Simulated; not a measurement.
```
Pt(100) slab, 3 layers: phonons and vibrational spectra
1.0
     1.87747    1.87747    0.00000
    -1.87747    1.87747    0.00000
     0.00000    0.00000   31.63998
Pt
3
Direct
  0.00000 0.00000 0.20315
  0.50000 0.50000 0.26738
  0.00000 0.00000 0.33162
# method: DFT PBEsol, scalar-relativistic, plane waves, PAW; PAW set soft_1
# program: unnamed code
# settings of one run: cutoff 420 eV, 16×16×1 k-mesh, 4×4×1 q-mesh, Methfessel-Paxton occupations, smearing width 0.2 eV, PAW set soft 1
# cost: 5 runs, 12 min in all on 8 threads of Arm Neoverse V2, shared host (the runs of this entry)
# notes: Values taken over the cell’s volume include its vacuum. The program’s warnings: symmetry narrowed by fft grid and vibrations at or below zero. With no gap, or one that is small against the smearing, the frequencies hang on the k mesh and the smearing, most of all near Kohn anomalies. In a sheet or slab the interpolated bending branch near Γ is rough, since the rotational sum rule isn’t imposed. Spin-orbit coupling is left out, which can matter for the heavy elements here. The PAW files were made for PBE and serve the other functionals too. The starting cell was built on a prototype and not taken from a measurement. [rest of the remark cut]
# space group after relaxation (within 0.01 Å): P4/mmm
# area per atom: 2.35 Å²
# electronic character: no gap on this mesh
# highest optical mode at the zone centre (no LO-TO term): 169 cm⁻¹
# lowest optical zone-centre mode: 48.5 cm⁻¹
# lowest mode on the q mesh (acoustic modes at Γ apart): -41.2 cm⁻¹
# highest frequency on the path or at a solved wavevector: 208 cm⁻¹
# imaginary modes on the 4×4×1 q mesh: yes
```

[Logs are printed without paths, hosts, clocks, repeated set-up lines and the standing remarks that a program may print on its own settings, such as how far it seeks lower states.]

[Hosts, paths, dates, database ids (printed as entryN), source tags and the programs' standing remarks are cut or masked in the printed files.]
